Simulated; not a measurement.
**Ag(100) / 5 layers LiF / Ag(100) under bias**

Aim: the current through Ag(100) / 5 layers LiF / Ag(100) against voltage, with the density solved under bias.

Calculated with an electronic-structure code; plane-wave DFT, PBE+D3(BJ), PAW files; relaxation of a short slab with its lowest layers held; PAW set soft_1, in the first sound run; inputs show where later runs differ.

### 1. Starting point

The cell holds 18 atoms: 8 Ag, 5 F and 5 Li. Cell: a = 2.889 Å, b = 2.889 Å, c = 40.992 Å, α = 90.0°, β = 90.0°, γ = 90.0°. It derives from LiF and Ag. Vacuum lies along c.

### 2. Relaxing the junction's middle

The distances at the junction aren't known in advance. A short slab of four layers a side finds them cheaply; its lowest layers are held. D3(BJ) dispersion is added in case the barrier binds weakly; it also acts between the metal's atoms, where it tends to overbind.

input.yaml

```yaml
crystal:
  lattice:
    - [2.8893797293, 0.0, 0.0]
    - [0.0, 2.8893797293, 0.0]
    - [0.0, 0.0, 40.9919737947]
  atoms:
    - { symbol: Ag, position: [0.5, 0.5, 0.146370117] }
    - { symbol: Ag, position: [0.0, 0.0, 0.1962115813] }
    - { symbol: Ag, position: [0.5, 0.5, 0.2460530457] }
    - { symbol: Ag, position: [0.0, 0.0, 0.29589451] }
    - { symbol: F, position: [0.0, 0.0, 0.3666400665] }
    - { symbol: Li, position: [0.5, 0.5, 0.3666400665] }
    - { symbol: F, position: [0.5, 0.5, 0.4150237686] }
    - { symbol: Li, position: [0.0, 0.0, 0.4150237686] }
    - { symbol: F, position: [0.0, 0.0, 0.4634074708] }
    - { symbol: Li, position: [0.5, 0.5, 0.4634074708] }
    - { symbol: F, position: [0.5, 0.5, 0.5117911729] }
    - { symbol: Li, position: [0.0, 0.0, 0.5117911729] }
    - { symbol: F, position: [0.0, 0.0, 0.560174875] }
    - { symbol: Li, position: [0.5, 0.5, 0.560174875] }
    - { symbol: Ag, position: [0.0, 0.0, 0.6309204315] }
    - { symbol: Ag, position: [0.5, 0.5, 0.6807618958] }
    - { symbol: Ag, position: [0.0, 0.0, 0.7306033602] }
    - { symbol: Ag, position: [0.5, 0.5, 0.7804448245] }
kpoints:
  mp_grid: { grid: [9, 9, 1] }
hamiltonian:
  xc: pbe
  dispersion: d3bj
  pseudopotentials: { kind: paw, paw: { folder: soft_1 } }
scf:
  occupations: { method: fermi_dirac, width: 0.1 }
relax:
  f_tol: 0.03
  max_steps: 80
  constraints: [{ sites: [0, 1] }]
output:
  write_potential: true
  write_density: true
  volumetric_format: npy
```

Command:

```
> dft run input.yaml --threads 4 --pin off --max-ram 15360MiB --backend cpu --events-out ev --progress --plain --runs-dir out
```

Numbers of over 12 decimals in the logs are rounded to 6 here.

Log:

```text
Warning: crystal.symmetry: narrowed to the stabiliser of the relax constraints — unitary ops 16 → 8; lowered at sites 0, 1, 16, 17 (the operations that carried what is held of a site onto what its image site leaves free; the constrained walk keeps no symmetry that its constraints do not admit)
Engine: dft, aarch64-unknown-linux-gnu
Pseudopotentials: kind: paw
Pseudopotential: Ag, paw, valence charge 19, recommended cutoff 420 eV (normal), soft_1/Ag.paw
Pseudopotential: F, paw, valence charge 7, recommended cutoff 420 eV (normal), soft_1/F.paw
Pseudopotential: Li, paw, valence charge 3, recommended cutoff 420 eV (normal), soft_1/Li.paw
Functional definition: PBE
  parameter kappa = 0.804
  parameter beta = 0.066725
  exchange = pbe_x(kappa = kappa, mu = beta*pi^2/3)
  correlation = pbe_c(beta = beta)
Crystal: 18 atoms, lattice volume = 342.222 Å³
Basis set: ecut = 420 eV, 6637 PW (Γ), exchange–correlation on 40×40×576 points (8 copies of the dense FFT grid, shifted against one another)
Bands: 122, of which v1, the nominal top of the filled ones, is band 101 counted from 1 (100 counted from 0)
Symmetry: 8 space group operations
k-points: 15 of 81
Non-local potential: Ag, projectors of the file, l = 0: 3, l = 1: 2, l = 2: 2, l = 3: 1
Non-local potential: F, projectors of the file, l = 0: 2, l = 1: 2, l = 2: 1
Non-local potential: Li, projectors of the file, l = 0: 3, l = 1: 2, l = 2: 1
PAW form: soft (Blöchl's): semilocal exchange-correlation on the pseudo side does not see the compensation charge
PAW one-centre angular grid: Ag, 590 points (default); XC on 64 Gauss nodes
PAW one-centre angular grid: F, 110 points (default); XC on 64 Gauss nodes
PAW one-centre angular grid: Li, 110 points (default); XC on 96 Gauss nodes
Initial density: superposition of atomic densities (neutral atoms: chi_scale 0, normalization atom)
Initial wavefunctions: pseudopotential atomic-orbital guess
Functional: x = pbe(κ = 0.804, μ = 0.219515), c = pbe(β = 0.066725)
SCF iter   1: F=—  HF=-65815.228314 eV  |F-HF|=—  |Δ(HF+E_count)|=         —  Δρ=7.21e-2  dr2=3.87e1  ethr=3.10e-3  ⟨swp⟩=8.1  Hψ=7746  notcnv=0  defer=37
preconditioner: auto → LDOS  [metal: Δε(μ)=0.047 eV  Ē_g=9.910 eV  σ=0.100 eV  W_gap=0.12  n_scr=100 (ndim 8)  ℏωp=21.8 eV  f_vac=0.296  D(μ)=3.31/eV (n_scr^D=16)  β→1.0]
SCF iter   2: F=—  HF=-65814.499016 eV  |F-HF|=—  |Δ(HF+E_count)|=   7.29e-1  Δρ=8.06e-2  dr2=1.74e1  ethr=3.10e-3  ⟨swp⟩=3.1  Hψ=4740  notcnv=0  defer=143
SCF iter   3: F=—  HF=-65809.376738 eV  |F-HF|=—  |Δ(HF+E_count)|=    5.12e0  Δρ=1.12e-2  dr2=6.03e-1  ethr=3.10e-3  ⟨swp⟩=2.7  Hψ=3981  notcnv=0  defer=159
SCF iter   4: F=—  HF=-65809.311724 eV  |F-HF|=—  |Δ(HF+E_count)|=   6.50e-2  Δρ=1.00e-2  dr2=2.70e-1  ethr=2.99e-4  ⟨swp⟩=2.1  Hψ=3207  notcnv=0  defer=177
SCF iter   5: F=—  HF=-65809.240275 eV  |F-HF|=—  |Δ(HF+E_count)|=   7.14e-2  Δρ=1.45e-3  dr2=2.15e-2  ethr=1.34e-4  ⟨swp⟩=2.1  Hψ=2920  notcnv=0  defer=163
SCF iter   6: F=—  HF=-65809.238002 eV  |F-HF|=—  |Δ(HF+E_count)|=   2.27e-3  Δρ=7.48e-4  dr2=2.61e-3  ethr=1.06e-5  ⟨swp⟩=2.1  Hψ=2807  notcnv=0  defer=159
SCF iter   7: F=—  HF=-65809.238639 eV  |F-HF|=—  |Δ(HF+E_count)|=   6.37e-4  Δρ=4.50e-4  dr2=7.80e-4  ethr=1.29e-6  ⟨swp⟩=2.0  Hψ=2682  notcnv=0  defer=159
SCF iter   8: F=—  HF=-65809.238642 eV  |F-HF|=—  |Δ(HF+E_count)|=   2.62e-6  Δρ=1.85e-4  dr2=2.50e-4  ethr=3.86e-7  ⟨swp⟩=2.0  Hψ=2947  notcnv=0  defer=161
SCF iter   9: F=—  HF=-65809.238624 eV  |F-HF|=—  |Δ(HF+E_count)|=   1.82e-5  Δρ=4.90e-5  dr2=4.38e-5  ethr=1.24e-7  ⟨swp⟩=2.0  Hψ=2478  notcnv=0  defer=161
SCF iter  10: F=-65809.238621 eV  HF=-65809.238624 eV  |F-HF|=3.63e-6  |Δ(HF+E_count)|=   4.92e-7  Δρ=4.20e-5  dr2=5.31e-6  ethr=1.11e-8  ⟨swp⟩=11.1  Hψ=15643  notcnv=0
SCF 1 converged in 10 iterations: F = -65809.238621 eV  dr2 = 5.31e-6
  greatest PAW one-centre occupation: 1.001 electrons in one spin orbital (limit 2), on the Ag atom at site 16 (counted from 0), in its partial waves of l = 0
relax step   1: F+E_penalty+E_count = -65809.23862060 eV  Δ(F+E_penalty+E_count) = +0.000e0 eV  max|allowed force component| = 1.958e-1 eV/Å  Δτ_max = 0.0000 Å  (10 SCF iters, dr2 threshold 2.25e-5 eV, accepted)
Initial density: handed on by an earlier stage of this run
Initial wavefunctions: those handed on with the density
iter 1 solved again at ethr=1.09e-4 eV; its pass at ethr=3.10e-3 eV (dr2=2.21e-1 eV) is discarded
SCF iter   1: F=—  HF=-65809.310813 eV  |F-HF|=—  |Δ(HF+E_count)|=         —  Δρ=5.95e-3  dr2=2.32e-1  ethr=1.09e-4  ⟨swp⟩=1.7  Hψ=6883  notcnv=0  defer=119
preconditioner: auto → LDOS  [metal: Δε(μ)=0.043 eV  Ē_g=11.801 eV  σ=0.100 eV  W_gap=0.11  n_scr=100 (ndim 8)  ℏωp=22.7 eV  f_vac=0.305  D(μ)=2.16/eV (n_scr^D=12)  β→1.0]
SCF iter   2: F=—  HF=-65809.295076 eV  |F-HF|=—  |Δ(HF+E_count)|=   1.57e-2  Δρ=5.46e-3  dr2=1.75e-1  ethr=1.09e-4  ⟨swp⟩=2.2  Hψ=3227  notcnv=0  defer=119
SCF iter   3: F=—  HF=-65809.257574 eV  |F-HF|=—  |Δ(HF+E_count)|=   3.75e-2  Δρ=1.42e-3  dr2=9.13e-3  ethr=8.67e-5  ⟨swp⟩=2.0  Hψ=3134  notcnv=0  defer=135
SCF iter   4: F=—  HF=-65809.256211 eV  |F-HF|=—  |Δ(HF+E_count)|=   1.36e-3  Δρ=6.03e-4  dr2=1.67e-3  ethr=4.52e-6  ⟨swp⟩=2.8  Hψ=3241  notcnv=0  defer=135
SCF iter   5: F=—  HF=-65809.255868 eV  |F-HF|=—  |Δ(HF+E_count)|=   3.43e-4  Δρ=1.94e-4  dr2=3.34e-4  ethr=8.26e-7  ⟨swp⟩=2.0  Hψ=2474  notcnv=0  defer=135
SCF iter   6: F=—  HF=-65809.255845 eV  |F-HF|=—  |Δ(HF+E_count)|=   2.28e-5  Δρ=6.46e-5  dr2=2.76e-5  ethr=1.66e-7  ⟨swp⟩=2.0  Hψ=2438  notcnv=0  defer=135
SCF iter   7: F=-65809.255842 eV  HF=-65809.255842 eV  |F-HF|=4.08e-7  |Δ(HF+E_count)|=   2.75e-6  Δρ=1.23e-5  dr2=1.09e-6  ethr=1.19e-9  ⟨swp⟩=9.4  Hψ=14535  notcnv=0
SCF 2 converged in 7 iterations: F = -65809.255842 eV  dr2 = 1.09e-6
  greatest PAW one-centre occupation: 1.001 electrons in one spin orbital (limit 2), on the Ag atom at site 15 (counted from 0), in its partial waves of l = 0
relax step   2: F+E_penalty+E_count = -65809.25584205 eV  Δ(F+E_penalty+E_count) = -1.722e-2 eV  max|allowed force component| = 7.291e-2 eV/Å  Δτ_max = 0.1988 Å  (7 SCF iters, dr2 threshold 2.40e-6 eV, accepted)
SCF iter   1: F=—  HF=-65809.271982 eV  |F-HF|=—  |Δ(HF+E_count)|=         —  Δρ=2.41e-3  dr2=3.28e-2  ethr=2.00e-4  ⟨swp⟩=4.3  Hψ=4042  notcnv=0  defer=161
preconditioner: auto → LDOS  [metal: Δε(μ)=0.063 eV  Ē_g=11.879 eV  σ=0.100 eV  W_gap=0.15  n_scr=100 (ndim 8)  ℏωp=22.7 eV  f_vac=0.306  D(μ)=2.19/eV (n_scr^D=14)  β→1.0]
SCF iter   2: F=—  HF=-65809.268879 eV  |F-HF|=—  |Δ(HF+E_count)|=   3.10e-3  Δρ=1.95e-3  dr2=1.91e-2  ethr=1.62e-5  ⟨swp⟩=2.0  Hψ=3465  notcnv=0  defer=157
SCF iter   3: F=—  HF=-65809.264233 eV  |F-HF|=—  |Δ(HF+E_count)|=   4.65e-3  Δρ=6.70e-4  dr2=1.61e-3  ethr=9.43e-6  ⟨swp⟩=2.0  Hψ=2903  notcnv=0  defer=157
SCF iter   4: F=—  HF=-65809.263897 eV  |F-HF|=—  |Δ(HF+E_count)|=   3.36e-4  Δρ=1.93e-4  dr2=1.38e-4  ethr=7.95e-7  ⟨swp⟩=2.0  Hψ=2891  notcnv=0  defer=157
SCF iter   5: F=—  HF=-65809.263865 eV  |F-HF|=—  |Δ(HF+E_count)|=   3.24e-5  Δρ=3.85e-5  dr2=1.86e-5  ethr=6.81e-8  ⟨swp⟩=2.3  Hψ=2876  notcnv=0  defer=157
SCF iter   6: F=—  HF=-65809.262799 eV  |F-HF|=—  |Δ(HF+E_count)|=   1.07e-3  Δρ=2.23e-5  dr2=3.93e-6  ethr=9.21e-9  ⟨swp⟩=2.0  Hψ=2718  notcnv=0  defer=157
SCF iter   7: F=—  HF=-65809.262799 eV  |F-HF|=—  |Δ(HF+E_count)|=   1.38e-7  Δρ=7.19e-6  dr2=4.09e-7  ethr=1.94e-9  ⟨swp⟩=2.0  Hψ=2542  notcnv=0  defer=157
SCF iter   8: F=-65809.262799 eV  HF=-65809.262799 eV  |F-HF|=2.37e-8  |Δ(HF+E_count)|=   8.87e-8  Δρ=3.36e-6  dr2=4.37e-8  ethr=4.95e-11  ⟨swp⟩=9.5  Hψ=11890  notcnv=0
SCF 3 converged in 8 iterations: F = -65809.262799 eV  dr2 = 4.37e-8
relax step   3: F+E_penalty+E_count = -65809.26279860 eV  Δ(F+E_penalty+E_count) = -6.957e-3 eV  max|allowed force component| = 3.079e-2 eV/Å  Δτ_max = 0.0606 Å  (8 SCF iters, accepted)
[...]
relax step   4: F+E_penalty+E_count = -65809.26659494 eV  Δ(F+E_penalty+E_count) = -3.796e-3 eV  max|allowed force component| = 2.197e-2 eV/Å  Δτ_max = 0.1004 Å  (9 SCF iters, accepted)
[...]
relax step   5: F+E_penalty+E_count = -65809.26840492 eV  Δ(F+E_penalty+E_count) = -1.810e-3 eV  max|allowed force component| = 2.663e-2 eV/Å  Δτ_max = 0.0851 Å  (9 SCF iters, accepted)
SCF iter   1: F=—  HF=-65809.273217 eV  |F-HF|=—  |Δ(HF+E_count)|=         —  Δρ=1.53e-3  dr2=1.43e-2  ethr=6.82e-5  ⟨swp⟩=4.1  Hψ=3890  notcnv=0  defer=144
preconditioner: auto → LDOS  [metal: Δε(μ)=0.057 eV  Ē_g=11.921 eV  σ=0.100 eV  W_gap=0.14  n_scr=100 (ndim 8)  ℏωp=22.7 eV  f_vac=0.310  D(μ)=2.27/eV (n_scr^D=14)  β→1.0]
SCF iter   2: F=—  HF=-65809.271886 eV  |F-HF|=—  |Δ(HF+E_count)|=   1.33e-3  Δρ=1.22e-3  dr2=8.07e-3  ethr=7.10e-6  ⟨swp⟩=2.1  Hψ=3410  notcnv=0  defer=150
SCF iter   3: F=—  HF=-65809.270035 eV  |F-HF|=—  |Δ(HF+E_count)|=   1.85e-3  Δρ=4.22e-4  dr2=6.99e-4  ethr=3.99e-6  ⟨swp⟩=2.0  Hψ=2922  notcnv=0  defer=150
SCF iter   4: F=—  HF=-65809.269882 eV  |F-HF|=—  |Δ(HF+E_count)|=   1.53e-4  Δρ=1.24e-4  dr2=7.75e-5  ethr=3.46e-7  ⟨swp⟩=2.5  Hψ=3151  notcnv=0  defer=150
SCF iter   5: F=—  HF=-65809.269007 eV  |F-HF|=—  |Δ(HF+E_count)|=   8.75e-4  Δρ=3.45e-5  dr2=1.56e-5  ethr=3.84e-8  ⟨swp⟩=2.3  Hψ=3156  notcnv=0  defer=150
SCF iter   6: F=—  HF=-65809.269007 eV  |F-HF|=—  |Δ(HF+E_count)|=   5.82e-7  Δρ=1.15e-5  dr2=1.41e-6  ethr=7.74e-9  ⟨swp⟩=2.0  Hψ=2518  notcnv=0  defer=150
SCF iter   7: F=-65809.269007 eV  HF=-65809.269007 eV  |F-HF|=2.41e-8  |Δ(HF+E_count)|=   6.03e-8  Δρ=3.97e-6  dr2=8.59e-8  ethr=4.95e-11  ⟨swp⟩=8.0  Hψ=13087  notcnv=0
SCF 6 converged in 7 iterations: F = -65809.269007 eV  dr2 = 8.59e-8
  greatest PAW one-centre occupation: 1.001 electrons in one spin orbital (limit 2), on the Ag atom at site 2 (counted from 0), in its partial waves of l = 0
relax step   6: F+E_penalty+E_count = -65809.26900677 eV  Δ(F+E_penalty+E_count) = -6.019e-4 eV  max|allowed force component| = 1.219e-2 eV/Å  Δτ_max = 0.0337 Å  (7 SCF iters, accepted)
NSCF: frozen V_eff on 15 k-points
the band table was solved once a step of the walk had ended and its energy, with any forces and stress, was formed, with the checks that follow a solve (9487 applications of the Hamiltonian). They found nothing against the state; the energy, forces and stress were not computed again (output.eigenvalues in the input reference)
WARN: The output density's exchange-correlation potential varies sharply where the density is thin. Do not read a vacuum level from v_tot or v_xc, or from such a field of the output density. On a cell that repeats whose density bears no net charge and no dipole along the vacuum's axis use v_es (v_loc + v_h of the components); under efield.dipole_correction with no amplitude use v_es + v_field, which holds any externa [...]
SCF converged after 7 iterations
Free energy (F): -65809.269007 eV
Harris-Foulkes:  -65809.269007 eV  (|F-HF|=2.41e-8)
Internal energy: -65809.195906 eV  (E = F + TS)
E sigma→0 (E₀):  -65809.232456 eV
Entropy (-TS):   -0.073101 eV (-4.061 meV/atom)
Fermi energy:    6.737467 eV
--- Per-component energies (eV) ---
  E_band       = -4001.843092
  E_kinetic    = 4821.602768
  E_local      = -247771.964956  (includes V_loc(G=0)·N_el)
  E_nonlocal   = 593.529348
  E_hartree    = 122490.534269
  E_xc         = -1705.369566
  E_vxc        = -2165.788785  (∫ρ·V_xc dr)
  E_paw        = -32792.744322  (= ΣΔE_a)
  E_vpaw       = -4460.241818  (= ΣTr[D̂ρ^β])
  E_aug_tail   = 0.008076  (compensation charges beyond the density's cutoff)
  E_ewald      = 88560.699782
  E_disp       = -5.491305  (pairwise vdW)
  E_smearing   = -0.073101  (= −TS)
  E_closure    = 0.000000  (closes the sum)
  Σ components = -65809.269007   (vs F -65809.269007, Δ=0.00e0)
--- Forces (eV/Å), atoms counted from 1 ---
  atom   1  Ag     0.00000000     0.00000000     0.01203508
  atom   2  Ag    -0.00000000     0.00000000    -0.02137492
  atom   3  Ag     0.00000000    -0.00000000     0.00377939
  atom   4  Ag     0.00000000    -0.00000000     0.00360591
  atom   5  F      0.00000000     0.00000000     0.00913849
  atom   6  Li     0.00000000    -0.00000000     0.01133037
  atom   7  F      0.00000000    -0.00000000     0.00459395
  atom   8  Li    -0.00000000     0.00000000    -0.00205254
  atom   9  F     -0.00000000     0.00000000    -0.00737754
  atom  10  Li     0.00000000    -0.00000000     0.00285981
  atom  11  F     -0.00000000    -0.00000000    -0.01219125
  atom  12  Li     0.00000000     0.00000000     0.00612951
  atom  13  F     -0.00000000     0.00000000    -0.00343923
  atom  14  Li    -0.00000000     0.00000000    -0.00695686
  atom  15  Ag    -0.00000000     0.00000000    -0.00427642
  atom  16  Ag    -0.00000000    -0.00000000    -0.00072199
  atom  17  Ag     0.00000000     0.00000000     0.00263688
  atom  18  Ag     0.00000000    -0.00000000     0.00219783
  max |Σ_I F_I| component: 8.35e-5 eV/Å
--- Band table (eV; the first three rows and the last of 15) ---
  k-point 0: bands = [... 97 lower, 3.7987, 3.7987, 3.7992, 3.7992, 4.2208, 4.2215, 6.6670, 6.6694, ... 17 higher]
  k-point 1: bands = [... 97 lower, 3.6572, 3.6580, 3.8289, 3.8293, 4.6522, 4.6527, 7.0082, 7.0105, ... 17 higher]
  k-point 2: bands = [... 97 lower, 3.6743, 3.6745, 3.7921, 3.7924, 5.3877, 5.3887, 7.8552, 7.8573, ... 17 higher]
  k-point 14: bands = [... 97 lower, 8.2346, 8.2357, 9.3764, 9.3775, 9.9663, 9.9682, 11.2446, 11.2470, ... 17 higher]
--- Relaxed structure (6 steps of the walk, 6 accepted, 0 SCFs on fresh bases) ---
  F+E_penalty+E_count = -65809.26900677 eV   max|allowed force component| = 1.219e-2 eV/Å
  atoms:
    - { symbol: Ag, position: [0.5, 0.5, 0.146370] }
    - { symbol: Ag, position: [0.0, 0.0, 0.196212] }
    - { symbol: Ag, position: [0.5, 0.5, 0.246314] }
    - { symbol: Ag, position: [-7.104027531647597e-19, 0.0, 0.295637] }
    - { symbol: F, position: [-1.3687671566135363e-17, 0.0, 0.361674] }
    - { symbol: Li, position: [0.5, 0.5, 0.361877] }
    - { symbol: F, position: [0.5, 0.5, 0.409981] }
    - { symbol: Li, position: [-1.3886209578444097e-17, 0.0, 0.409986] }
    - { symbol: F, position: [-1.4224883040043867e-17, 0, 0.458247] }
    - { symbol: Li, position: [0.5, 0.5, 0.458219] }
    - { symbol: F, position: [0.5, 0.5, 0.506477] }
    - { symbol: Li, position: [-1.476726872704921e-17, 0.0, 0.506434] }
    - { symbol: F, position: [-1.500343512551234e-17, 0.0, 0.554732] }
    - { symbol: Li, position: [0.5, 0.5, 0.554492] }
    - { symbol: Ag, position: [-2.7918884020952e-17, 0, 0.620792] }
    - { symbol: Ag, position: [0.5, 0.5, 0.670121] }
    - { symbol: Ag, position: [-2.8506657303975526e-17, 0, 0.720261] }
    - { symbol: Ag, position: [0.5, 0.5, 0.769990] }
```

Wall time 2.1 min (4 threads of Arm Neoverse V1, shared host); peak memory 1.3 GiB.

Step by step:

```tsv
step	energy less that of the first step (eV)	largest force component (eV/Å)
1	0.0000	0.1958
2	-0.0172	0.0729
3	-0.0242	0.0308
4	-0.0280	0.0220
5	-0.0298	0.0266
6	-0.0304	0.0122
```

The atoms that moved most (Å):

```tsv
atom	dx	dy	dz	length
Ag16	0.000	0.000	-0.436	0.436
Ag18	0.000	0.000	-0.429	0.429
Ag17	0.000	0.000	-0.424	0.424
Ag15	0.000	0.000	-0.415	0.415
Li14	0.000	0.000	-0.233	0.233
F13	0.000	0.000	-0.223	0.223
Li12	0.000	0.000	-0.220	0.220
F11	0.000	0.000	-0.218	0.218
```

The relaxed structure:

```cif
data_structure
_symmetry_space_group_name_H-M 'P 1'
_symmetry_Int_Tables_number 1
_cell_length_a 2.8894
_cell_length_b 2.8894
_cell_length_c 40.9920
_cell_angle_alpha 90.000
_cell_angle_beta 90.000
_cell_angle_gamma 90.000
_cell_volume 342.22
loop_
_atom_site_label
_atom_site_type_symbol
_atom_site_fract_x
_atom_site_fract_y
_atom_site_fract_z
_atom_site_occupancy
Ag1 Ag 0.50000 0.50000 0.14637 1
Ag2 Ag 0.00000 0.00000 0.19621 1
Ag3 Ag 0.50000 0.50000 0.24631 1
Ag4 Ag 0.00000 0.00000 0.29564 1
F5 F 0.00000 0.00000 0.36167 1
Li6 Li 0.50000 0.50000 0.36188 1
F7 F 0.50000 0.50000 0.40998 1
Li8 Li 0.00000 0.00000 0.40999 1
F9 F 0.00000 0.00000 0.45825 1
Li10 Li 0.50000 0.50000 0.45822 1
F11 F 0.50000 0.50000 0.50648 1
Li12 Li 0.00000 0.00000 0.50643 1
F13 F 0.00000 0.00000 0.55473 1
Li14 Li 0.50000 0.50000 0.55449 1
Ag15 Ag 0.00000 0.00000 0.62079 1
Ag16 Ag 0.50000 0.50000 0.67012 1
Ag17 Ag 0.00000 0.00000 0.72026 1
Ag18 Ag 0.50000 0.50000 0.76999 1
```

Numbers from this step:

* free energy: -65809.2690 eV
* energy at zero smearing: -65809.2325 eV
* Fermi energy: 6.737 eV

The largest force component on a free atom ends at 0.012 eV/Å, under the tolerance of 0.03, after 6 steps.

[end of part 1 of 2]

[Logs are printed without paths, hosts, clocks, repeated set-up lines and the standing remarks that a program may print on its own settings, such as how far it seeks lower states.]

[Hosts, paths, dates, database ids (printed as entryN), source tags and the programs' standing remarks are cut or masked in the printed files.]
